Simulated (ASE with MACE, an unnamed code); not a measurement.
# W in place of Co at several sites of (10-13) twin boundary in hcp Co with 11 % W, 2 of 8 solute atoms at the boundaries (70 atoms), part 2 of 4

Aim: make W in place of Co at several sites of (10-13) twin boundary in hcp Co with 11 % W, 2 of 8 solute atoms at the boundaries (70 atoms), relax each, and compare their energies.

unnamed code; Kohn-Sham DFT, PBE, PAW (set soft_2), plane waves.

The cell: 62 Co and 8 W. The cell is under 6 Å thick along one periodic direction. The levels lack spin–orbit coupling.

So far. Step 2 (Single point at the start): The r.m.s. force at the start is 0.13 eV/Å.

### Step 3. Relaxation

With the cell held, the atoms are moved downhill towards a nearby minimum.

Contents of input.yaml:

```yaml
crystal:
  lattice:
    - [8.59978, 0.0, 0.0]
    - [-2.22036, 4.53095, 0.0]
    - [0.0, 0.0, 20.79892]
  atoms:
    [... the 70 atom lines of step 2 ...]
magnetization:
  spin_polarized: true
kpoints:
  mp_grid: { grid: [2, 4, 1] }
hamiltonian:
  xc: pbe
scf:
  occupations: { method: fermi_dirac, width: 0.1 }
  lower_state_search: "off"
output:
  forces: true
relax:
  f_tol: 0.05
  max_steps: 150
```

Started as:

```console
dft run input.yaml --threads 6 --pin off --max-ram 102400MiB --backend cuda --events-out ev --progress --plain --runs-dir out
```

Numbers of over 12 decimals in the logs are rounded to 6 here.

Log:

```text
[...]
GPU FFT provider: cuFFT
GPU libraries: cuBLAS 13.8.2, cuFFT 12.4.0, cuSOLVER 12.3.4
Crystal: 70 atoms, lattice volume = 810.434 Å³
Basis set: ecut = 420 eV, 15875 PW (Γ), exchange–correlation on 120×72×288 points (8 copies of the dense FFT grid, shifted against one another)
Bands: 763, of which v1, the nominal top of the filled ones, is band 583 counted from 1 (582 counted from 0)
Symmetry: 1 space group operations
[...]
k-points: 6 of 8 (time reversal used)
[...]
Starting moments: Σ|m| = 105.4 μB on 62 of 70 sites
[...]
GPU buffer pool allocated for 311040 grid points (all kernels)
[...]
SCF iter   1: F=—  HF=-400979.266084 eV  |F-HF|=—  |Δ(HF+E_count)|=         —  Δρ=2.66e-1 (↑1.29e-1 ↓2.66e-1)  dr2=7.77e3  dr2_m=6.55e1  M=60.378 μB ∫|m|=65.294 μB  β_m=0.30  ethr=3.10e-3  ⟨swp⟩=4.0  Hψ=26691  notcnv=0  defer=729
[...]
SCF iter   3: F=—  HF=-400918.083705 eV  |F-HF|=—  |Δ(HF+E_count)|=    9.30e1  Δρ=1.52e-1 (↑9.36e-2 ↓1.52e-1)  dr2=1.69e3  dr2_m=1.08e1  M=63.750 μB ∫|m|=70.771 μB  β_m=0.30  ethr=3.10e-3  ⟨swp⟩=3.0  Hψ=19819  notcnv=0  defer=1110
[...]
SCF iter  12: F=—  HF=-400891.960095 eV  |F-HF|=—  |Δ(HF+E_count)|=   9.52e-2  Δρ=1.18e-2 (↑1.00e-2 ↓1.18e-2)  dr2=5.25e-1  dr2_m=8.29e-1  M=75.750 μB ∫|m|=87.502 μB  β_m=0.30  ethr=7.50e-5  ⟨swp⟩=1.2  Hψ=8265  notcnv=0  defer=1112
[...]
SCF iter  14: F=—  HF=-400892.308634 eV  |F-HF|=—  |Δ(HF+E_count)|=   2.64e-1  Δρ=2.53e-2 (↑9.38e-3 ↓2.53e-2)  dr2=1.01e1  dr2_m=9.69e-1  M=76.593 μB ∫|m|=88.755 μB  β_m=0.04  ethr=4.51e-5  ⟨swp⟩=2.0  Hψ=16034  notcnv=0  defer=1112  recentre
[...]
SCF iter  30: F=—  HF=-400892.099208 eV  |F-HF|=—  |Δ(HF+E_count)|=   1.07e-6  Δρ=8.87e-5 (↑3.38e-5 ↓8.87e-5)  dr2=1.33e-4  dr2_m=7.29e-6  M=78.266 μB ∫|m|=91.355 μB  β_m=0.24  ethr=2.35e-8  ⟨swp⟩=1.0  Hψ=8044  notcnv=0  defer=1112
SCF iter  31: F=-400892.099167 eV  HF=-400892.099205 eV  |F-HF|=3.80e-5  |Δ(HF+E_count)|=   2.63e-6  Δρ=4.70e-5 (↑2.30e-5 ↓4.70e-5)  dr2=4.15e-5  dr2_m=3.00e-6  M=78.267 μB ∫|m|=91.356 μB  ethr=5.36e-9  ⟨swp⟩=1.0  Hψ=17248  notcnv=0
SCF 1 converged in 31 iterations: F = -400892.099167 eV  dr2 = 4.15e-5
[...]
relax step   1: F+E_penalty+E_count = -400892.09916718 eV  Δ(F+E_penalty+E_count) = +0.000e0 eV  max|allowed force component| = 4.285e-1 eV/Å  Δτ_max = 0.0000 Å  (31 SCF iters, dr2 threshold 6.25e-5 eV, accepted)
[... from here on, the SCF cycles and remarks between the steps are left out ...]
relax step   2: F+E_penalty+E_count = -400892.23602482 eV  Δ(F+E_penalty+E_count) = -1.369e-1 eV  max|allowed force component| = 3.037e-1 eV/Å  Δτ_max = 0.0252 Å  (19 SCF iters, dr2 threshold 1.15e-5 eV, accepted)
relax step   3: F+E_penalty+E_count = -400892.34929256 eV  Δ(F+E_penalty+E_count) = -1.133e-1 eV  max|allowed force component| = 1.986e-1 eV/Å  Δτ_max = 0.0612 Å  (25 SCF iters, dr2 threshold 5.76e-6 eV, accepted)
relax step   4: F+E_penalty+E_count = -400892.40541250 eV  Δ(F+E_penalty+E_count) = -5.612e-2 eV  max|allowed force component| = 2.135e-1 eV/Å  Δτ_max = 0.2000 Å  (19 SCF iters, dr2 threshold 1.69e-5 eV, accepted)
relax step   5: F+E_penalty+E_count = -400892.59189263 eV  Δ(F+E_penalty+E_count) = -1.865e-1 eV  max|allowed force component| = 2.609e-1 eV/Å  Δτ_max = 0.2000 Å  (22 SCF iters, dr2 threshold 1.95e-5 eV, accepted)
relax step   6: F+E_penalty+E_count = -400892.76698122 eV  Δ(F+E_penalty+E_count) = -1.751e-1 eV  max|allowed force component| = 2.454e-1 eV/Å  Δτ_max = 0.1968 Å  (16 SCF iters, dr2 threshold 6.81e-5 eV, accepted)
relax step   7: F+E_penalty+E_count = -400892.84787093 eV  Δ(F+E_penalty+E_count) = -8.089e-2 eV  max|allowed force component| = 3.775e-1 eV/Å  Δτ_max = 0.1962 Å  (19 SCF iters, dr2 threshold 5.33e-5 eV, accepted)
relax step   8: F+E_penalty+E_count = -400892.98618335 eV  Δ(F+E_penalty+E_count) = -1.383e-1 eV  max|allowed force component| = 1.528e-1 eV/Å  Δτ_max = 0.2000 Å  (15 SCF iters, dr2 threshold 1.00e-4 eV, accepted)
relax step   9: F+E_penalty+E_count = -400892.99754207 eV  Δ(F+E_penalty+E_count) = -1.136e-2 eV  max|allowed force component| = 1.828e-1 eV/Å  Δτ_max = 0.1906 Å  (25 SCF iters, dr2 threshold 3.83e-6 eV, accepted)
relax step  10: F+E_penalty+E_count = -400893.02512686 eV  Δ(F+E_penalty+E_count) = -2.758e-2 eV  max|allowed force component| = 4.959e-2 eV/Å  Δτ_max = 0.0776 Å  (19 SCF iters, dr2 threshold 5.47e-6 eV, accepted)
relax step  11: F+E_penalty+E_count = -400893.02513033 eV  Δ(F+E_penalty+E_count) = -3.470e-6 eV  max|allowed force component| = 4.967e-2 eV/Å  Δτ_max = 0.0000 Å  (7 SCF iters, accepted)
SCF converged after 7 iterations
Magnetization: 79.3407 μB (622.6703 up, 543.3297 down)
Absolute magnetization: 92.4447 μB (∫|ρ↑−ρ↓|, with the PAW one-centre terms)
[...]
Per-site moments (μB) at R_I (Å): [(1.447437, 0.997319), (1.625635, 0.959139), (1.780064, 0.956908), (1.355681, 0.968379), (1.510844, 0.962497), [...]
Free energy (F): -400893.025130 eV
[...]
Internal energy: -400890.513431 eV  (E = F + TS)
E sigma→0 (E₀):  -400891.769281 eV
Entropy (-TS):   -2.511699 eV (-35.881 meV/atom)
Fermi energy:    18.968054 eV
[...]
Σ components = -400893.025130   (vs F -400893.025130, Δ=0.00e0)
--- Forces (eV/Å), atoms counted from 1 ---
  atom   1  Co    -0.01551524     0.03043892    -0.02390247
  atom   2  Co     0.00724072    -0.00459408    -0.00151699
  atom   3  Co    -0.00806579     0.00527446    -0.00071410
  atom   4  Co     0.02757562     0.00713280     0.02447792
[...]
atom  70  Co     0.00201910    -0.00136706    -0.00005751
  max |Σ_I F_I| component: 3.02e-5 eV/Å
--- Relaxed structure (11 steps of the walk, 11 accepted, 0 SCFs on fresh bases) ---
  F+E_penalty+E_count = -400893.02513033 eV   max|allowed force component| = 4.967e-2 eV/Å
  atoms:
    - { symbol: Co, position: [0.228173, 0.434725, 0.00197566] }
    - { symbol: Co, position: [0.959048, 0.00849078, 0.044832] }
    - { symbol: Co, position: [0.489693, 0.326548, 0.051516] }
    - { symbol: Co, position: [0.217306, 0.159393, 0.103462] }
[...]
- { symbol: Co, position: [0.160040, 0.889030, 0.557519] }
```

Wall time 90 s (1 × NVIDIA H100 80GB HBM3 with 6 threads of AMD EPYC 7R13 (Zen 3), shared host); peak memory 1.7 GiB.

That memory is the host's; the program planned 29.6 GiB on the GPU.

The relaxation converged after 11 steps, 0.926 eV below its start, with a largest force component of 0.050 eV/Å.

### Step 4. Single point at the relaxed geometry

One more single point at the end of the walk gives the fuller output and checks the residual forces.

Contents of input.yaml:

```yaml
crystal:
  lattice:
    - [8.59978, 0.0, 0.0]
    - [-2.22036, 4.53095, 0.0]
    - [0.0, 0.0, 20.79892]
  atoms:
    - { symbol: Co, position: [0.22817, 0.43472, 0.00198], spin: 1.7 }
    - { symbol: Co, position: [0.95905, 0.00849, 0.04483], spin: 1.7 }
    - { symbol: Co, position: [0.48969, 0.32655, 0.05152], spin: 1.7 }
    - { symbol: Co, position: [0.21731, 0.15939, 0.10346], spin: 1.7 }
    - { symbol: Co, position: [0.70966, 0.24095, 0.10928], spin: 1.7 }
    - { symbol: Co, position: [0.43148, 0.06065, 0.15964], spin: 1.7 }
    [... 58 atom lines left out ...]
    - { symbol: Co, position: [0.14335, 0.87602, 0.67349], spin: 1.7 }
    - { symbol: Co, position: [0.66638, 0.51467, 0.66339], spin: 1.7 }
    - { symbol: Co, position: [0.37626, 0.80323, 0.61825], spin: 1.7 }
    - { symbol: Co, position: [0.92424, 0.95954, 0.60706], spin: 1.7 }
    - { symbol: W, position: [0.63054, 0.73654, 0.56066] }
    - { symbol: Co, position: [0.16004, 0.88903, 0.55752], spin: 1.7 }
magnetization:
  spin_polarized: true
kpoints:
  mp_grid: { grid: [2, 4, 1] }
hamiltonian:
  xc: pbe
scf:
  occupations: { method: fermi_dirac, width: 0.1 }
  lower_state_search: "off"
output:
  forces: true
  stress: true
  populations: true
  dos:
    method: { smearing: { sigma: 0.08 } }
    de: 0.1
    projected:
      site_lists:
        Co: [Co]
        W: [W]
        lower_grain: [0, 1, 2, 3, 4, 5, 6, 7, 8, 9, 10, 11, 12, 13, 14, 15, 16, 17, 18, 35, 36, 37, 38, 39, 40, 41, 42, 43, 44, 45, 46, 47, 48, 49, 50, 51, 52, 53]
        upper_grain: [19, 20, 21, 22, 23, 24, 25, 26, 27, 28, 29, 30, 31, 32, 33, 34, 54, 55, 56, 57, 58, 59, 60, 61, 62, 63, 64, 65, 66, 67, 68, 69]
  eigenvalues: true
  write_density: true
  write_potential: true
  volumetric_format: npy
```

Log:

```text
[...]
GPU FFT provider: cuFFT
GPU libraries: cuBLAS 13.8.2, cuFFT 12.4.0, cuSOLVER 12.3.4
Crystal: 70 atoms, lattice volume = 810.434 Å³
Basis set: ecut = 420 eV, 15875 PW (Γ), exchange–correlation on 120×72×288 points (8 copies of the dense FFT grid, shifted against one another)
Bands: 763, of which v1, the nominal top of the filled ones, is band 583 counted from 1 (582 counted from 0)
Symmetry: 1 space group operations
[...]
k-points: 6 of 8 (time reversal used)
[...]
Starting moments: Σ|m| = 105.4 μB on 62 of 70 sites
[...]
GPU buffer pool allocated for 311040 grid points (all kernels)
[...]
SCF iter   1: F=—  HF=-400977.660644 eV  |F-HF|=—  |Δ(HF+E_count)|=         —  Δρ=2.57e-1 (↑1.20e-1 ↓2.57e-1)  dr2=6.95e3  dr2_m=6.24e1  M=61.372 μB ∫|m|=66.497 μB  β_m=0.30  ethr=3.10e-3  ⟨swp⟩=4.0  Hψ=26677  notcnv=0  defer=724
[...]
SCF iter  44: F=-400893.025118 eV  HF=-400893.025118 eV  |F-HF|=1.01e-8  |Δ(HF+E_count)|=   4.77e-9  Δρ=9.71e-7 (↑7.02e-7 ↓9.71e-7)  dr2=1.16e-8  dr2_m=3.63e-9  M=79.341 μB ∫|m|=92.422 μB  ethr=8.58e-12  ⟨swp⟩=5.1  Hψ=42292  notcnv=0
SCF 1 converged in 44 iterations: F = -400893.025118 eV  dr2 = 1.16e-8
[...]
SCF converged after 44 iterations
Magnetization: 79.3410 μB (622.6705 up, 543.3295 down)
Absolute magnetization: 92.4448 μB (∫|ρ↑−ρ↓|, with the PAW one-centre terms)
[...]
Per-site moments (μB) at R_I (Å): [(1.447504, 0.997270), (1.625626, 0.959164), (1.780053, 0.956926), (1.355717, 0.968385), (1.510814, 0.962506), [...]
Free energy (F): -400893.025118 eV
[...]
Internal energy: -400890.513423 eV  (E = F + TS)
E sigma→0 (E₀):  -400891.769271 eV
Entropy (-TS):   -2.511695 eV (-35.881 meV/atom)
Fermi energy:    18.968061 eV
[...]
--- Forces (eV/Å), atoms counted from 1 ---
  atom   1  Co    -0.01522681     0.03049401    -0.02501948
  atom   2  Co     0.00706245    -0.00460953    -0.00067104
  atom   3  Co    -0.00782480     0.00557666    -0.00124554
  atom   4  Co     0.02700750     0.00701492     0.02508614
  atom   5  Co     0.00920953    -0.00707498    -0.00366729
  atom   6  Co     0.01127185     0.01839455     0.01246027
  atom   7  W     -0.00688096     0.00482761     0.01016073
  atom   8  Co     0.00973689     0.00590681    -0.01583626
  atom   9  Co     0.00207553     0.00665133     0.00766552
  atom  10  Co    -0.00109702    -0.00218583     0.00083442
  atom  11  W      0.00899286    -0.00241999    -0.00401217
  atom  12  Co    -0.00476328     0.00460009    -0.00140356
  atom  13  Co    -0.00190802     0.00110600     0.00085428
  atom  14  Co     0.00119111     0.00155534     0.00658361
[...]
atom  69  W      0.00784011     0.00073318    -0.00202182
  atom  70  Co     0.00170783    -0.00134676     0.00009203
  max |Σ_I F_I| component: 7.02e-6 eV/Å
--- Stress (GPa, compression-positive) ---
        0.272270      -0.492485       1.829006
       -0.492485       1.712415      -0.325284
        1.829006      -0.325284      -0.388945
  P = ⅓ Tr σ = 0.5319 GPa (5.319 kbar)
--- Band table (eV; the first three rows and the last of 12) ---
[...]
--- Löwdin populations: 70 sites ---
  site symbol       q [e]    m [muB]
     0     Co     16.7996     1.4449
     1     Co     16.7455     1.6246
     2     Co     16.7726     1.7891
[...]
69     Co     16.7660     1.6799
  spilling = 0.012097 (of n_electrons = 1166.000000)
```

Wall time 23 s (1 × NVIDIA H100 80GB HBM3 with 6 threads); peak memory 2.5 GiB; 80 s of CPU time.

That memory is the host's; the program planned 33.2 GiB on the GPU.

Read from the output:

```
free energy                             : -400893.0251 eV
free energy per atom                    : -5727.0432 eV/atom
SCF cycles                              : 44
pressure                                : 0.5319 GPa
r.m.s. force component                  : 0.00992 eV/Å
longest force                           : 0.05951 eV/Å
Fermi energy                            : 18.97 eV
levels partly filled by over 2 per cent : 357
total moment                            : 79.34 μB
absolute moment                         : 92.44 μB
spilling of the projection              : 0.0121
```

By region:

```
     region  atoms  mean length of the force (eV/Å)
lower grain     38                            0.012
upper grain     32                            0.013
```

Magnetic moments by element and coordination:

```csv
element,coordination,atoms,mean moment (μB),spread,least,most
Co,all,62,1.38,0.277,0.735,1.79
Co,10,10,1.61,0.117,1.47,1.79
Co,11,8,1.60,0.137,1.36,1.73
Co,12,42,1.28,0.271,0.735,1.72
Co,13,2,1.49,0.0393,1.45,1.53
W,all,8,-0.219,0.0678,-0.329,-0.136
W,12,6,-0.246,0.0572,-0.329,-0.181
W,13,2,-0.139,0.0026,-0.142,-0.136
```

States in the cell by windows of 1 eV, zero at the Fermi level; the larger projections on atomic orbitals stand beside the total:

| from (eV) | to (eV) | total up | total down | Co d | lower grain | upper grain | Co s | W d |
| --- | --- | --- | --- | --- | --- | --- | --- | --- |
| -18 | -10 | 0.0 | 0.0 | 0.0 | 0.0 | 0.0 | 0.0 | 0.0 |
| -10 | -9 | 0.1 | 0.1 | 0.0 | 0.1 | 0.1 | 0.2 | 0.0 |
| -9 | -8 | 1.7 | 1.8 | 0.0 | 1.9 | 1.6 | 2.7 | 0.0 |
| -8 | -7 | 2.9 | 2.8 | 0.1 | 3.1 | 2.5 | 4.4 | 0.1 |
| -7 | -6 | 5.1 | 4.7 | 0.7 | 5.2 | 4.5 | 7.4 | 0.4 |
| -6 | -5 | 15.6 | 10.7 | 7.5 | 14.5 | 11.6 | 12.1 | 4.7 |
| -5 | -4 | 42.9 | 20.9 | 40.1 | 34.3 | 28.9 | 11.4 | 10.0 |
| -4 | -3 | 61.1 | 33.5 | 77.0 | 50.6 | 42.0 | 6.5 | 8.1 |
| -3 | -2 | 81.1 | 52.6 | 118.3 | 71.0 | 58.7 | 4.3 | 6.3 |
| -2 | -1 | 76.4 | 67.0 | 129.7 | 76.7 | 62.8 | 3.5 | 5.6 |
| -1 | 0 | 55.2 | 67.5 | 111.1 | 63.7 | 56.1 | 3.6 | 4.4 |
| 0 | 1 | 19.4 | 66.1 | 71.6 | 46.3 | 36.7 | 3.3 | 7.5 |
| 1 | 2 | 16.4 | 39.0 | 35.9 | 26.6 | 25.8 | 4.4 | 11.4 |
| 2 | 3 | 11.7 | 16.6 | 10.1 | 13.1 | 11.0 | 5.5 | 7.9 |
| 3 | 4 | 10.8 | 12.3 | 5.0 | 9.0 | 8.0 | 5.5 | 6.1 |
| 4 | 5 | 8.4 | 9.4 | 2.8 | 5.6 | 4.8 | 4.8 | 2.1 |

The curve was stored every 0.10 eV, coarse against its broadening of 0.08 eV, so these counts are rough.

The stored curve holds about 604 of the 1166 electrons; the rest, give or take the few that broadening carries across the Fermi level, lie in deeper levels below its range.

The levels nearest the highest filled one (over half full), pooled over k-points and spins:

| level less the highest filled one (eV) | occupation |
| --- | --- |
| -0.0088 | 0.534 |
| -0.0042 | 0.523 |
| -0.0036 | 0.521 |
| -0.0033 | 0.52 |
| -0.0021 | 0.517 |
| 0 | 0.512 |
| 0.0052 | 0.499 |
| 0.0062 | 0.496 |
| 0.0063 | 0.496 |
| 0.0084 | 0.491 |
| 0.0084 | 0.491 |
| 0.0107 | 0.485 |

Planar average of the electrostatic potential energy along the normal, with the Fermi level as zero, after a running mean with a triangular window 4 Å wide at its base:

| height (Å) | potential energy (eV) |
| --- | --- |
| 0.0 | -8.25 |
| 0.6 | -8.65 |
| 1.2 | -9.42 |
| 1.7 | -10.37 |
| 2.3 | -11.20 |
| 2.9 | -11.67 |
| 3.6 | -11.89 |
| 4.2 | -11.79 |
| 4.8 | -11.66 |
| 5.3 | -11.66 |
| 5.9 | -11.71 |
| 6.5 | -11.65 |
| 7.1 | -11.46 |
| 7.7 | -11.14 |
| 8.2 | -10.84 |
| 8.8 | -10.63 |
| 9.4 | -10.41 |
| 10.0 | -10.35 |
| 10.7 | -10.55 |
| 11.3 | -10.81 |
| 11.8 | -11.05 |
| 12.4 | -11.04 |
| 13.0 | -11.00 |
| 13.6 | -11.11 |
| 14.2 | -11.38 |
| 14.7 | -11.68 |
| 15.3 | -11.72 |
| 15.9 | -11.48 |
| 16.5 | -11.17 |
| 17.0 | -11.00 |
| 17.8 | -11.15 |
| 18.3 | -11.21 |
| 18.9 | -10.79 |
| 19.5 | -9.91 |
| 20.1 | -8.93 |
| 20.7 | -8.29 |

Spin density in the cb plane at fractional x = 0.143, with atoms of Co and W within 0.2 Å of it.

Values in e/Å³, 7 rows by 16 columns, each cell a mean:
```
 0.0  0.0  0.0  0.0  1.2  0.2  1.0  1.1  0.1  1.8  0.0  0.0  0.0  0.0  0.0  0.1
 0.0  0.0  0.0  0.0  0.8  0.1  0.3  0.4  0.1  0.6  0.0  0.1  0.0  0.1  0.1  0.0
 0.1  0.0  0.0  0.0  0.0  0.0  0.0  0.0  0.0  0.0  0.0  0.6  0.0  0.8  0.9  0.0
 0.0  0.0  0.2  0.0  0.3  0.1  0.5  0.4  0.1  0.7  0.0  0.1  0.0  0.1  0.1  0.0
 0.0  0.3  1.5  0.0  1.9  0.2  1.1  0.9  0.2  1.7  0.0  0.0  0.0  0.0  0.0  0.1
 0.1  0.0  0.1  0.0  0.2  0.0  0.1  0.0  0.0  0.1  0.0  0.4  0.0 -0.1 -0.1  0.0
 0.1  0.0  0.0  0.0  0.0  0.0  0.1  0.0  0.0  0.1  0.0  0.3  0.0 -0.1 -0.1  0.0
```
Columns run along c (16.0 Å, from fractional 0.23 to 1.00 of the cell), rows up along b (5.0 Å). Atoms in or near the plane, at fractional coordinates: Co at (0.33, 0.35), Co at (0.44, 0.37), W at (0.90, 0.14), Co at (0.67, 0.38), Co at (0.56, 0.39), W at (0.33, 0.84), Co at (0.44, 0.87), Co at (0.90, 0.65), Co at (0.67, 0.88), Co at (0.56, 0.89).

Valence density in the cb plane at fractional x = 0.143, with atoms of Co and W within 0.2 Å of it. It is the smooth field of the valence electrons, not physical close to the nuclei.

Ten steps, logarithmic in the rise over the least value, from '0' (0 e/Å³) to '9' (40 e/Å³), each cell a mean:
```
10013554201365311378520158741000000001211012
00024555312598511489621269951000000000100013
00014555211477410256410147631011100001221012
21112443100133100012100012210135420025752000
43101111000000000000000000000157630037973000
43100110000000000011100011100135420025762000
21001342000243100255310146520012100002321001
00014785102587311489620269841000000000100013
00015996202698411478520258741000000001210012
11013563101355200134200024310123210024442001
43101121000111000001000001000257520135553100
53100110000000000000000000000256520135553100
32111221000121000123200023310123210024442000
```
Columns run along c (16.0 Å, from fractional 0.23 to 1.00 of the cell), rows up along b (5.0 Å). Atoms in or near the plane, at fractional coordinates: Co at (0.33, 0.35), Co at (0.44, 0.37), W at (0.90, 0.14), Co at (0.67, 0.38), Co at (0.56, 0.39), W at (0.33, 0.84), Co at (0.44, 0.87), Co at (0.90, 0.65), Co at (0.67, 0.88), Co at (0.56, 0.89).

357 levels are partly filled, by over 2 % (on the run's k-points), as in a metal. The cell holds a total moment of 79.3 μB; no search proves this magnetic order the lowest. Within 0.4 eV of the Fermi level the largest share is Co d (87 % of the projected weight).

(Continued in part 3 of 4.)

[Logs are printed without paths, hosts, clocks, repeated set-up lines and the standing remarks that a program may print on its own settings, such as how far it seeks lower states.]

[Hosts, paths, dates, database ids (printed as entryN), source tags and the programs' standing remarks are cut or masked in the printed files.]
